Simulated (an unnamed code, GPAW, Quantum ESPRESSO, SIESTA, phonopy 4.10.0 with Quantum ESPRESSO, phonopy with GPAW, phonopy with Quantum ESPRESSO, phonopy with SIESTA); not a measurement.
# NaSnBr3 (Pm-3m): zone-centre modes from displaced atoms

Wanted: relaxed cell and Γ modes of NaSnBr3 (Pm-3m), from more than one program.

Method: DFT LDA, plane waves, GBRV ultrasoft pseudopotentials (first level), in Quantum ESPRESSO 7.5.

The structure was built from a prototype and need not be the compound's stable phase.

## Step 1: Set-up

The structure is cubic, space group Pm-3m (No. 221). The conventional cell has a = 5.998 Å, b = 5.998 Å, c = 5.998 Å, α = 90.00°, β = 90.00°, γ = 90.00°. Na has 12 Br at 4.24 Å nearest. Sn has 6 Br at 3.00 Å nearest. Nearest to Br lie 2 Sn at 3.00 Å. Farther neighbours and most contacts between anions are not listed.

## Step 2: A probe with smearing

A cheap run with smearing and empty bands tells whether the crystal has a gap, which sets the smearing width and the k meshes later on.

This step: DFT LDA, scalar-relativistic, plane waves, PAW; PAW set soft_1 (unnamed code).

The input, input.yaml:

```yaml
crystal:
  lattice:
    - [5.9976, 0.0, 0.0]
    - [0.0, 5.9976, 0.0]
    - [0.0, 0.0, 5.9976]
  atoms:
    - { symbol: Na, position: [0.0, 0.0, 0.0] }
    - { symbol: Sn, position: [0.5, 0.5, 0.5] }
    - { symbol: Br, position: [0.5, 0.5, 0.0] }
    - { symbol: Br, position: [0.5, 0.0, 0.5] }
    - { symbol: Br, position: [0.0, 0.5, 0.5] }
kpoints:
  mp_grid: { grid: [4, 4, 4] }
hamiltonian:
  xc: lda
  pseudopotentials: { kind: paw, paw: { folder: soft_1 }, xc_functional: pbe }
scf:
  occupations: { method: gaussian, width: 0.1 }
output:
  forces: true
  stress: true
  eigenvalues: true
```

The run is started by

```
$ dft run input.yaml --threads 4 --pin off --max-ram 9216MiB --backend cpu --events-out ev --progress --plain --runs-dir out
```

Numbers of over 12 decimals in the logs are rounded to 6 here.

What it wrote:

```text
Engine: dft, x86_64-unknown-linux-gnu
Pseudopotentials: kind: paw
Pseudopotential: Na, paw, valence charge 9, recommended cutoff 420 eV (normal), soft_1/Na.paw
Pseudopotential: Sn, paw, valence charge 14, recommended cutoff 420 eV (normal), soft_1/Sn.paw
Pseudopotential: Br, paw, valence charge 7, recommended cutoff 420 eV (normal), soft_1/Br.paw
Functional definition: SPW92
  exchange = slater_x
  correlation = pw_c
Crystal: 5 atoms, lattice volume = 215.741 Å³
Basis set: ecut = 420 eV, 4169 PW (Γ)
Bands: 27, of which v1, the nominal top of the filled ones, is band 22 counted from 1 (21 counted from 0)
Symmetry: 48 space group operations
Space group: Pm-3m (ITA 221), of the structure as read, at distance tolerance 6.0e-5 Å
k-points: 10 of 64
Non-local potential: Na, projectors of the file, l = 0: 3, l = 1: 2, l = 2: 1
Non-local potential: Sn, projectors of the file, l = 0: 2, l = 1: 2, l = 2: 2, l = 3: 1
[...]
--- Forces (eV/Å), atoms counted from 1 ---
  atom   1  Na    -0.00000000     0.00000000     0.00000000
  atom   2  Sn     0.00000000     0.00000000     0.00000000
  atom   3  Br     0.00000000    -0.00000000     0.00000000
  atom   4  Br     0.00000000    -0.00000000     0.00000000
  atom   5  Br     0.00000000    -0.00000000    -0.00000000
  max |Σ_I F_I| component: 2.53e-29 eV/Å
--- Stress (GPa, compression-positive) ---
       -2.896468      -0.000000       0.000000
        0.000000      -2.896468       0.000000
        0.000000       0.000000      -2.896468
  P = ⅓ Tr σ = -2.8965 GPa (-28.965 kbar)
--- Band table (eV; the first three rows and the last of 10) ---
  k-point 0: bands = [... 18 lower, -0.4340, -0.4156, -0.4156, -0.4156, 2.9902, 6.5538, 6.5538, 6.5538, ... 1 higher]
  k-point 1: bands = [... 18 lower, -0.4806, -0.4185, -0.4185, -0.3685, 3.4295, 5.0228, 6.0938, 6.2808, ... 1 higher]
  k-point 2: bands = [... 18 lower, -0.5257, -0.4135, -0.4135, 0.1920, 3.4779, 4.1546, 5.1316, 6.1608, ... 1 higher]
  k-point 9: bands = [... 18 lower, -0.0022, -0.0022, -0.0022, 1.8099, 2.6383, 2.6383, 2.6383, 3.7919, ... 1 higher]
[key lines of the parts left out:]
SCF converged after 8 iterations
Free energy (F): -15431.595907 eV
Fermi energy:    2.217649 eV
```

Run time: 1 s. Hardware: 4 threads of AMD EPYC 7B13 (Zen 3), shared host; peak memory 0.54 GiB; 3.4 s of CPU time.

Worked out from the results:

```
pressure          : -2.896 GPa
gap on the k-mesh : 0.8285 eV
volume per atom   : 43.15 Å³
```

A gap of 0.83 eV opens on this mesh, so the crystal is taken as an insulator; the start stands at -2.9 GPa.

## Step 3: The level's own cell, Quantum ESPRESSO LDA

A level has its own equilibrium cell, which is sought here; levels that aren't relaxed below take the first one's cell. Plane waves with GBRV ultrasoft potentials: the basis doesn't move with the atoms and converges with the cutoff.

This step: DFT LDA, plane waves, GBRV ultrasoft pseudopotentials (Quantum ESPRESSO 7.5).

The input, relax.py:

```python
import os
import numpy as np
from ase.io import read, write
from ase.calculators.espresso import Espresso, EspressoProfile
from ase.constraints import FixSymmetry
from ase.optimize import BFGS
from ase.filters import FrechetCellFilter

def calculator(label):
    return Espresso(profile=EspressoProfile(command='mpirun -n 4 pw.x -nk 4', pseudo_dir=os.path.abspath('pseudo')), directory=label,
                    pseudopotentials={'Na': 'Na.upf', 'Sn': 'Sn.upf', 'Br': 'Br.upf'}, kpts=(4, 4, 4),
                    input_data=dict(ecutwfc=61.0, ecutrho=366.0, occupations='smearing', smearing='gaussian', degauss=0.002, conv_thr=1e-10,
                                    mixing_beta=0.7, electron_maxstep=200, tprnfor=True, tstress=True))

atoms = read('POSCAR')
atoms.set_constraint(FixSymmetry(atoms, symprec=1e-3))
atoms.calc = calculator('relax')
opt = BFGS(FrechetCellFilter(atoms), trajectory='relax.traj')
if not opt.run(fmax=0.002, steps=80):
    raise RuntimeError('relaxation not converged')
print('cell', atoms.cell.cellpar().round(4), 'volume per atom', round(atoms.get_volume() / len(atoms), 4))
```

The input, POSCAR:

```
Na Sn Br
 1.0000000000000000
     5.9976000000000003    0.0000000000000000    0.0000000000000000
     0.0000000000000000    5.9976000000000003    0.0000000000000000
     0.0000000000000000    0.0000000000000000    5.9976000000000003
 Na  Sn  Br 
   1   1   3
Direct
  0.0000000000000000  0.0000000000000000  0.0000000000000000
  0.5000000000000000  0.5000000000000000  0.5000000000000000
  0.5000000000000000  0.5000000000000000  0.0000000000000000
  0.5000000000000000  0.0000000000000000  0.5000000000000000
  0.0000000000000000  0.5000000000000000  0.5000000000000000
```

The run is started by

```
$ python relax.py
```

What it wrote:

```text
[clock times left out]
Step          Energy          fmax
BFGS:    0    -5360.516593        0.785879
BFGS:    1    -5360.542487        0.761715
BFGS:    2    -5360.849221        0.245634
BFGS:    3    -5360.879370        0.014075
BFGS:    4    -5360.879575        0.002050
BFGS:    5    -5360.879577        0.000033
cell [ 5.6462  5.6462  5.6462 90.     90.     90.    ] volume per atom 35.999
```

Step by step:

| step | energy less that of the first step (eV) | volume (Å³) |
| --- | --- | --- |
| 1 | 0.0000 | 215.74 |
| 2 | -0.0259 | 214.29 |
| 3 | -0.3326 | 190.06 |
| 4 | -0.3628 | 179.51 |
| 5 | -0.3630 | 180.07 |
| 6 | -0.3630 | 179.99 |

| conventional cell, symmetrised | before | after | change |
| --- | --- | --- | --- |
| a (Å) | 5.998 | 5.646 | -5.9 % |
| b (Å) | 5.998 | 5.646 | -5.9 % |
| c (Å) | 5.998 | 5.646 | -5.9 % |
| volume (Å³/atom) | 43.15 | 36.00 | -16.6 % |

The relaxed structure:

```xyz
5
Lattice="5.6462 0.0000 0.0000 0.0000 5.6462 0.0000 0.0000 0.0000 5.6462" Properties=species:S:1:pos:R:3 pbc="T T T"
Na    0.0000    0.0000    0.0000
Sn    2.8231    2.8231    2.8231
Br    2.8231    2.8231    0.0000
Br    2.8231    0.0000    2.8231
Br    0.0000    2.8231    2.8231
```

Numbers from this step:

```yaml
volume_per_atom: 36.00 Å³
```

The cutoff is raised for this step, since the stress converges more slowly than the forces and a low one would shrink the cell.

## Step 4: Forces on displaced atoms, Quantum ESPRESSO LDA (own cell)

At the zone centre all cells move alike, so single atoms of the unit cell are moved, by 0.01 Å along the few directions that symmetry leaves unlike.

The input, forces.py:

```python
import os
import numpy as np
from ase.io import read, write
from ase.calculators.espresso import Espresso, EspressoProfile
from glob import glob

def calculator(label):
    return Espresso(profile=EspressoProfile(command='mpirun -n 4 pw.x -nk 4', pseudo_dir=os.path.abspath('pseudo')), directory=label,
                    pseudopotentials={'Na': 'Na.upf', 'Sn': 'Sn.upf', 'Br': 'Br.upf'}, kpts=(4, 4, 4),
                    input_data=dict(ecutwfc=45.0, ecutrho=270.0, occupations='smearing', smearing='gaussian', degauss=0.002, conv_thr=1e-10,
                                    mixing_beta=0.7, electron_maxstep=200, tprnfor=True, tstress=False))

forces = []
for name in sorted(glob('POSCAR-*')):
    atoms = read(name, format='vasp')
    atoms.calc = calculator(name.replace('POSCAR', 'disp'))
    forces.append(atoms.get_forces())
    print(name, 'energy', round(atoms.get_potential_energy(), 6), 'eV  largest force', round(float(abs(forces[-1]).max()), 5), 'eV/A', flush=True)
np.save('forces.npy', np.array(forces))
```

The input, POSCAR:

```
Na Sn Br
 1.0000000000000000
     5.6461633999999963    0.0000000000000000    0.0000000000000000
     0.0000000000000000    5.6461633999999963    0.0000000000000000
     0.0000000000000000    0.0000000000000000    5.6461633999999963
 Na  Sn  Br 
   1   1   3
Direct
  0.0000000000000000  0.0000000000000000  0.0000000000000000
  0.5000000000000000  0.5000000000000000  0.5000000000000000
  0.5000000000000000  0.5000000000000000  0.0000000000000000
  0.5000000000000000  0.0000000000000000  0.5000000000000000
  0.0000000000000000  0.5000000000000000  0.5000000000000000
```

The input, displace.py:

```python
import phonopy
from phonopy.interface.calculator import read_crystal_structure, write_supercells_with_displacements

cell, info = read_crystal_structure('POSCAR', interface_mode='vasp')
ph = phonopy.Phonopy(cell, supercell_matrix=[1, 1, 1], primitive_matrix='P')
ph.generate_displacements(distance=0.01)
write_supercells_with_displacements('vasp', ph.supercell, ph.supercells_with_displacements)
ph.save('phonopy_disp.yaml')
print(len(ph.supercells_with_displacements), 'displaced supercells of', len(ph.supercell), 'atoms')
```

The run is started by

```
$ python displace.py
$ python forces.py
```

What it wrote:

```text
POSCAR-001 energy -5360.756246 eV  largest force 0.00516 eV/A
POSCAR-002 energy -5360.756221 eV  largest force 0.01684 eV/A
POSCAR-003 energy -5360.756258 eV  largest force 0.01034 eV/A
```

The largest force components lie between 0.0052 and 0.017 eV/Å. The forces are taken at 45 Ry, well under the cutoff of the relaxation, so they carry a larger basis error.

## Step 5: From forces to phonons, Quantum ESPRESSO LDA (own cell)

Forces over shifts give the constants, symmetry fills in the rest, and the drift of the forces is removed so that the acoustic modes vanish at Γ.

The input, phonons.py:

```python
import numpy as np
import phonopy

ph = phonopy.load('phonopy_disp.yaml', produce_fc=False, is_nac=False)
f = np.load('forces.npy')
ph.forces = f - f.mean(axis=1, keepdims=True)
ph.produce_force_constants()
ph.symmetrize_force_constants()
ph.run_qpoints([[0, 0, 0]])
print('THz', np.round(ph.qpoints.frequencies[0], 3))
ph.set_irreps([0, 0, 0], degeneracy_tolerance=0.05)
ph.show_irreps()
```

The run is started by

```
$ python phonons.py
```

What it wrote:

```text
THz [-2.612 -2.612 -2.612 -1.125 -1.125 -1.125 -0.    -0.     0.     0.981
  0.981  0.981  2.741  2.741  2.741]

-------------------------------
  Irreducible representations
-------------------------------
q-point: [0. 0. 0.]
Point group: m-3m
Point group at q-point: m-3m

Original rotation matrices:

     1         2         3         4         5         6
 --------  --------  --------  --------  --------  --------
  1  0  0  -1  0  0   0 -1  0   0  1  0  -1  0  0   1  0  0
  0  1  0   0 -1  0   1  0  0  -1  0  0   0 -1  0   0  1  0
  0  0  1   0  0 -1   0  0  1   0  0 -1   0  0  1   0  0 -1

     7         8         9        10        11        12
 --------  --------  --------  --------  --------  --------
  0  1  0   0 -1  0   1  0  0  -1  0  0   0 -1  0   0  1  0
 -1  0  0   1  0  0   0 -1  0   0  1  0  -1  0  0   1  0  0
  0  0  1   0  0 -1   0  0 -1   0  0  1   0  0 -1   0  0  1

    13        14        15        16        17        18
 --------  --------  --------  --------  --------  --------
 -1  0  0   1  0  0   0  1  0   0 -1  0   0  0  1   0  0 -1
  0  1  0   0 -1  0   1  0  0  -1  0  0   1  0  0  -1  0  0
  0  0 -1   0  0  1   0  0 -1   0  0  1   0  1  0   0 -1  0

    19        20        21        22        23        24
 --------  --------  --------  --------  --------  --------
  0  0  1   0  0 -1   0  0  1   0  0 -1   0  0  1   0  0 -1
  0 -1  0   0  1  0  -1  0  0   1  0  0   0  1  0   0 -1  0
  1  0  0  -1  0  0   0 -1  0   0  1  0  -1  0  0   1  0  0

    25        26        27        28        29        30
 --------  --------  --------  --------  --------  --------
  0  0 -1   0  0  1   0  0 -1   0  0  1   0  0 -1   0  0  1
  1  0  0  -1  0  0   0 -1  0   0  1  0  -1  0  0   1  0  0
  0 -1  0   0  1  0  -1  0  0   1  0  0   0  1  0   0 -1  0

    31        32        33        34        35        36
 --------  --------  --------  --------  --------  --------
  0  0 -1   0  0  1   0  1  0   0 -1  0   1  0  0  -1  0  0
[...]
37        38        39        40        41        42
 --------  --------  --------  --------  --------  --------
[...]
43        44        45        46        47        48
 --------  --------  --------  --------  --------  --------
[...]
Transformation matrix:

 1.000  0.000  0.000
 0.000  1.000  0.000
 0.000  0.000  1.000

Rotation matrices after transformation matrix:

     E         i        C4        S4       C4^2       sgh
 --------  --------  --------  --------  --------  --------
[...]
C4        S4       C4^2       sgh       C2        sgd
 --------  --------  --------  --------  --------  --------
[...]
C4^2       sgh       C2        sgd       C3        S6
 --------  --------  --------  --------  --------  --------
[...]
C2        sgd       C3        S6        C4        S4
 --------  --------  --------  --------  --------  --------
[...]
C3        S6        C2        sgd       C3        S6
 --------  --------  --------  --------  --------  --------
[...]
C4        S4        C3        S6        C4        S4
 --------  --------  --------  --------  --------  --------
[...]
0  1  0   0 -1  0   0  0  1   0  0 -1   0  0  1   0  0 -1
  1  0  0  -1  0  0   1  0  0  -1  0  0   0 -1  0   0  1  0

    C3        S6        C2        sgd       C3        S6
 --------  --------  --------  --------  --------  --------
  0 -1  0   0  1  0  -1  0  0   1  0  0   0 -1  0   0  1  0
  0  0  1   0  0 -1   0  0  1   0  0 -1   0  0 -1   0  0  1
 -1  0  0   1  0  0   0  1  0   0 -1  0   1  0  0  -1  0  0

    C2        sgd       C3        S6        C4        S4
 --------  --------  --------  --------  --------  --------
 -1  0  0   1  0  0   0  1  0   0 -1  0   1  0  0  -1  0  0
  0  0 -1   0  0  1   0  0 -1   0  0  1   0  0 -1   0  0  1
  0 -1  0   0  1  0  -1  0  0   1  0  0   0  1  0   0 -1  0

Character table:

  1 (  -2.612): T1u
    ( 3,   0.0) ( 3, 180.0) ( 1,   0.0) ( 1, 180.0) ( 1, 180.0) ( 1,   0.0)
    ( 1,   0.0) ( 1, 180.0) ( 1, 180.0) ( 1,   0.0) ( 1, 180.0) ( 1,   0.0)
    ( 1, 180.0) ( 1,   0.0) ( 1, 180.0) ( 1,   0.0) ( 0,   0.0) ( 0,   0.0)
    ( 1, 180.0) ( 1,   0.0) ( 0,   0.0) ( 0,   0.0) ( 1,   0.0) ( 1, 180.0)
    ( 0,   0.0) ( 0,   0.0) ( 1, 180.0) ( 1,   0.0) ( 0,   0.0) ( 0,   0.0)
    ( 1,   0.0) ( 1, 180.0) ( 0,   0.0) ( 0,   0.0) ( 1,   0.0) ( 1, 180.0)
    ( 0,   0.0) ( 0,   0.0) ( 1, 180.0) ( 1,   0.0) ( 0,   0.0) ( 0,   0.0)
    ( 1, 180.0) ( 1,   0.0) ( 0,   0.0) ( 0,   0.0) ( 1,   0.0) ( 1, 180.0)

  4 (  -1.125): T2u
    ( 3,   0.0) ( 3, 180.0) ( 1, 180.0) ( 1,   0.0) ( 1, 180.0) ( 1,   0.0)
    ( 1, 180.0) ( 1,   0.0) ( 1, 180.0) ( 1,   0.0) ( 1,   0.0) ( 1, 180.0)
    ( 1, 180.0) ( 1,   0.0) ( 1,   0.0) ( 1, 180.0) ( 0,   0.0) ( 0,   0.0)
    ( 1,   0.0) ( 1, 180.0) ( 0,   0.0) ( 0,   0.0) ( 1, 180.0) ( 1,   0.0)
    ( 0,   0.0) ( 0,   0.0) ( 1,   0.0) ( 1, 180.0) ( 0,   0.0) ( 0,   0.0)
    ( 1, 180.0) ( 1,   0.0) ( 0,   0.0) ( 0,   0.0) ( 1, 180.0) ( 1,   0.0)
    ( 0,   0.0) ( 0,   0.0) ( 1,   0.0) ( 1, 180.0) ( 0,   0.0) ( 0,   0.0)
    ( 1,   0.0) ( 1, 180.0) ( 0,   0.0) ( 0,   0.0) ( 1, 180.0) ( 1,   0.0)

  7 (  -0.000): T1u
[...]
10 (   0.981): T1u
[...]
13 (   2.741): T1u
    ( 3,   0.0) ( 3, 180.0) ( 1,   0.0) ( 1, 180.0) ( 1, 180.0) ( 1,   0.0)
    ( 1,   0.0) ( 1, 180.0) ( 1, 180.0) ( 1,   0.0) ( 1, 180.0) ( 1,   0.0)
    ( 1, 180.0) ( 1,   0.0) ( 1, 180.0) ( 1,   0.0) ( 0,   0.0) ( 0,   0.0)
    ( 1, 180.0) ( 1,   0.0) ( 0,   0.0) ( 0,   0.0) ( 1,   0.0) ( 1, 180.0)
    ( 0,   0.0) ( 0,   0.0) ( 1, 180.0) ( 1,   0.0) ( 0,   0.0) ( 0,   0.0)
    ( 1,   0.0) ( 1, 180.0) ( 0,   0.0) ( 0,   0.0) ( 1,   0.0) ( 1, 180.0)
    ( 0,   0.0) ( 0,   0.0) ( 1, 180.0) ( 1,   0.0) ( 0,   0.0) ( 0,   0.0)
    ( 1, 180.0) ( 1,   0.0) ( 0,   0.0) ( 0,   0.0) ( 1,   0.0) ( 1, 180.0)
```

Worked out from the results:

* highest optical zone-centre mode (no LO-TO term): 91.43 cm⁻¹
* lowest optical zone-centre mode: -87.12 cm⁻¹

No LO-TO term; unit eigenvectors of the mass-weighted matrix. Modes at Γ, with each element's share of the kinetic energy (negative means imaginary):

| mode | frequency (cm⁻¹) | symmetry | Na % | Sn % | Br % |
| --- | --- | --- | --- | --- | --- |
| 1 | -87.1 | T1u | 83 | 0 | 17 |
| 2 | -87.1 | T1u | 83 | 0 | 17 |
| 3 | -87.1 | T1u | 83 | 0 | 17 |
| 4 | -37.5 | T2u | 0 | 0 | 100 |
| 5 | -37.5 | T2u | 0 | 0 | 100 |
| 6 | -37.5 | T2u | 0 | 0 | 100 |
| 7 | 0.0 | T1u | 6 | 31 | 63 |
| 8 | 0.0 | T1u | 6 | 31 | 63 |
| 9 | 0.0 | T1u | 6 | 31 | 63 |
| 10 | 32.7 | T1u | 11 | 26 | 63 |
| 11 | 32.7 | T1u | 11 | 26 | 63 |
| 12 | 32.7 | T1u | 11 | 26 | 63 |
| 13 | 91.4 | T1u | 0 | 43 | 57 |
| 14 | 91.4 | T1u | 0 | 43 | 57 |
| 15 | 91.4 | T1u | 0 | 43 | 57 |

Displacements in mode 2 (-87.1 cm⁻¹), the largest set to 1:
```
Na1  0.00  0.00  1.00
Sn2  0.00  0.00  0.02
Br3  0.00  0.00  0.02
Br4  0.00  0.00 -0.17
Br5  0.00  0.00 -0.17
```

Displacements in mode 6 (-37.5 cm⁻¹), the largest set to 1:
```
Na1  0.00  0.00  0.00
Sn2  0.00  0.00  0.00
Br3  0.07 -0.16  0.00
Br4 -0.07  0.00  1.00
Br5  0.00  0.16 -1.00
```

The lowest optical mode at Γ is imaginary, 87i cm⁻¹.

## Step 6: Displaced cells, GPAW LDA

Plane waves don't move with the atoms and converge with the cutoff; the PAW setups add fixed atomic parts.

This step: DFT LDA, scalar-relativistic, plane waves, GPAW PAW setups (GPAW 26.7.0).

The input, forces.py:

```python
import os
import numpy as np
from ase.io import read, write
from gpaw import GPAW, PW, FermiDirac
from glob import glob
from ase.parallel import parprint, world

def calculator(label):
    return GPAW(mode=PW(650), xc='LDA', kpts={'size': (4, 4, 4), 'gamma': True}, occupations=FermiDirac(0.01),
                convergence={'forces': 1e-4, 'density': 1e-7}, maxiter=200, txt=label + '.txt')

forces = []
for name in sorted(glob('POSCAR-*')):
    atoms = read(name, format='vasp')
    atoms.calc = calculator(name.replace('POSCAR', 'disp'))
    forces.append(atoms.get_forces())
    parprint(name, 'energy', round(atoms.get_potential_energy(), 6), 'eV  largest force', round(float(abs(forces[-1]).max()), 5), 'eV/A', flush=True)
if world.rank == 0:
    np.save('forces.npy', np.array(forces))
```

POSCAR is that of step 4.

displace.py is that of step 4.

The run is started by

```
$ python displace.py
$ mpirun -n 4 gpaw python forces.py
```

What it wrote:

```text
POSCAR-001 energy -16.758854 eV  largest force 0.00531 eV/A
POSCAR-002 energy -16.758749 eV  largest force 0.01612 eV/A
POSCAR-003 energy -16.758797 eV  largest force 0.00998 eV/A
```

Worked out from the results:

```
net force left over, by displaced cell : 0, 0, 0 eV/Å
```

The largest force components lie between 0.0053 and 0.016 eV/Å.

[end of part 1 of 2]

[Host names and launcher messages were left out of these logs when they were recorded.]

[Logs are printed without paths, hosts, clocks, repeated set-up lines and the standing remarks that a program may print on its own settings, such as how far it seeks lower states.]

[Hosts, paths, dates, database ids (printed as entryN), source tags and the programs' standing remarks are cut or masked in the printed files.]
